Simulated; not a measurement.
## Ir(100): dipole of the cell against applied field, fitted and tested on a withheld row

System: Ir(100), 6 Ir in the cell. Cell as run: a = 2.715, b = 2.715, c = 27.600 Å, angles 90.0, 90.0, 90.0°, 6 atoms. From the study “How Ir(100) screens a field”.

Method: plane-wave DFT, PBE, built-in PAW; screening of a field by a metal slab. The program's warnings: xc potential rough in thin density. The atoms are held at bulk positions with the tabulated experimental lattice constant.

Results; the value marked ? is withheld:

| applied field (V/Å) | dipole of the cell (e·Å) |
| --- | --- |
| -0.2 | -0.1052 |
| -0.1 | -0.0526 |
| -0.05 | -0.0263 |
| 0 | 0.0000 |
| 0.05 | 0.0263 |
| 0.1 | ? |
| 0.2 | 0.1052 |
| 0.4 | 0.2104 |

Choose a law, fit it, and give the withheld dipole of the cell (applied field = 0.1 V/Å).

**Law.** In a weak field the induced dipole is proportional to the field, so the points should lie on a straight line whose intercept is the permanent dipole. In symbols, p = c0 + c1 F, with dipole of the cell in e·Å.

**Fit.** Least squares on 7 rows: the means are 0.0428571 for F and 0.0225429 for the value; the sums about the means are Sxx = 0.242143 and Sxy = 0.127367. So c1 = Sxy/Sxx = 0.526 and c0 = 0.0225429 − c1 × 0.0428571 = 0.

| applied field (V/Å) | computed | fit | computed − fit |
| --- | --- | --- | --- |
| -0.2 | -0.1052 | -0.10520 | 0.00000 |
| -0.1 | -0.0526 | -0.05260 | 0.00000 |
| -0.05 | -0.0263 | -0.02630 | 0.00000 |
| 0 | 0.0000 | 0.00000 | 0.00000 |
| 0.05 | 0.0263 | 0.02630 | 0.00000 |
| 0.2 | 0.1052 | 0.10520 | 0.00000 |
| 0.4 | 0.2104 | 0.21040 | 0.00000 |

The slope, 0.526 e Å²/V, is the response of the cell; times 14.40 eV Å it is a polarisability volume α of 7.57 Å³. Over the cell's area of 7.373 Å², 4πα/A = 12.9 Å, which in a slab model is d (1 − 1/ε).

**Prediction.** At applied field = 0.1 V/Å the law predicts 0.05260 e·Å. The computed value is 0.0526 e·Å, within one unit of its last digit of the prediction. The row lies between fitted rows, so this is an interpolation. The miss is of the size of the rounding of the printed values.

Measured cost of this study's runs, whether or not they are used above (SCF, PBE, Ir, 6 atoms, k-mesh 18×18×1, cutoff 420 eV): 8 runs, 59 to 66 s each, on 2 threads of Arm Neoverse V1, shared host.

[Hosts, paths, dates, database ids (printed as entryN), source tags and the programs' standing remarks are cut or masked in the printed files.]

[Maps of the electrostatic potential energy from the program leave out the sawtooth potential of an applied field or a dipole correction, so their vacuum need not be flat; planar profiles and work functions include it.]
